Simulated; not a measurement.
# Settings and their price: random alloy of the diamond Si-Ge line, x = 0.75 (64 atoms)

The cell holds 64 atoms: 48 Ge and 16 Si. Its edges and angles: a = 11.374 Å, b = 11.374 Å, c = 11.374 Å, α = 90.0°, β = 90.0°, γ = 90.0°. It derives from Si (diamond Si-Ge) and Ge, repeated 2×2×2. Diamond Si-Ge: 64 atoms, 48 of 64 Si sites given to Ge at random, cell and internal coordinates interpolated linearly between the end members (Vegard's rule); not relaxed, displaced by a Gaussian of 0.02 Å. Lattice constants are starting values near those of PBE.

Geometry: as built.

Reference run: Kohn-Sham DFT, PBE, PAW (set soft_2), plane waves, cutoff 420 eV, Γ point, fixed occupations.

```
r.m.s. force component                           : 0.3563 eV/Å
pressure                                         : -0.1662 GPa
gap (highest filled to lowest empty level) : 0.1754 eV
SCF cycles                                       : 9
time                                             : 28 s on 4 threads of Arm Neoverse V2, shared host
```

In doubt: the hybrid run may have settled on a false gap or state (in some of the runs), so the values of those runs are not to be relied on.

**Question.** The same geometry is run again with each of these changes. How far do the results move, and how long does each run take?
- functional HSE06
- functional r2SCAN (500 eV)
- functional LDA
- functional PBE0
- functional PBEsol

Differences are against the plane-wave reference (Kohn-Sham DFT, PBE, PAW (set soft_2), plane waves), whose r.m.s. force component is 0.356 eV/Å. Times are for 4 threads of Arm Neoverse V2, shared host. The reference's time includes grids, which some other runs skip.

```csv
run,"Δ force, r.m.s. (meV/Å)",share of r.m.s. force (%),Δ pressure (GPa),Δ gap (eV),cycles,time,host memory (GiB)
reference,-,-,-,-,9,28 s,2.0
functional HSE06,23.2,6.51,-2.25,0.722,26,8.2 min,4.8
functional r2SCAN (500 eV),22.8,6.41,-2.56,0.288,9,60 s,4.4
functional LDA,53.3,15.0,-4.30,-0.161,11,27 s,1.9
functional PBE0,25.0,7.02,-2.48,1.39,29,9.5 min,4.8
functional PBEsol,28.1,7.87,-2.58,-0.0687,9,26 s,2.0
```

Among the changes of functional, dispersion, potentials or spin set against this reference that can be judged, functional LDA moves the forces most, by 53 meV/Å r.m.s. (15 %). Left aside, for changing more than the model or being in doubt: functional HSE06 (23 meV/Å) and functional PBE0 (25 meV/Å). 

[Logs are printed without paths, hosts, clocks, repeated set-up lines and the standing remarks that a program may print on its own settings, such as how far it seeks lower states.]

[Hosts, paths, dates, database ids (printed as entryN), source tags and the programs' standing remarks are cut or masked in the printed files.]
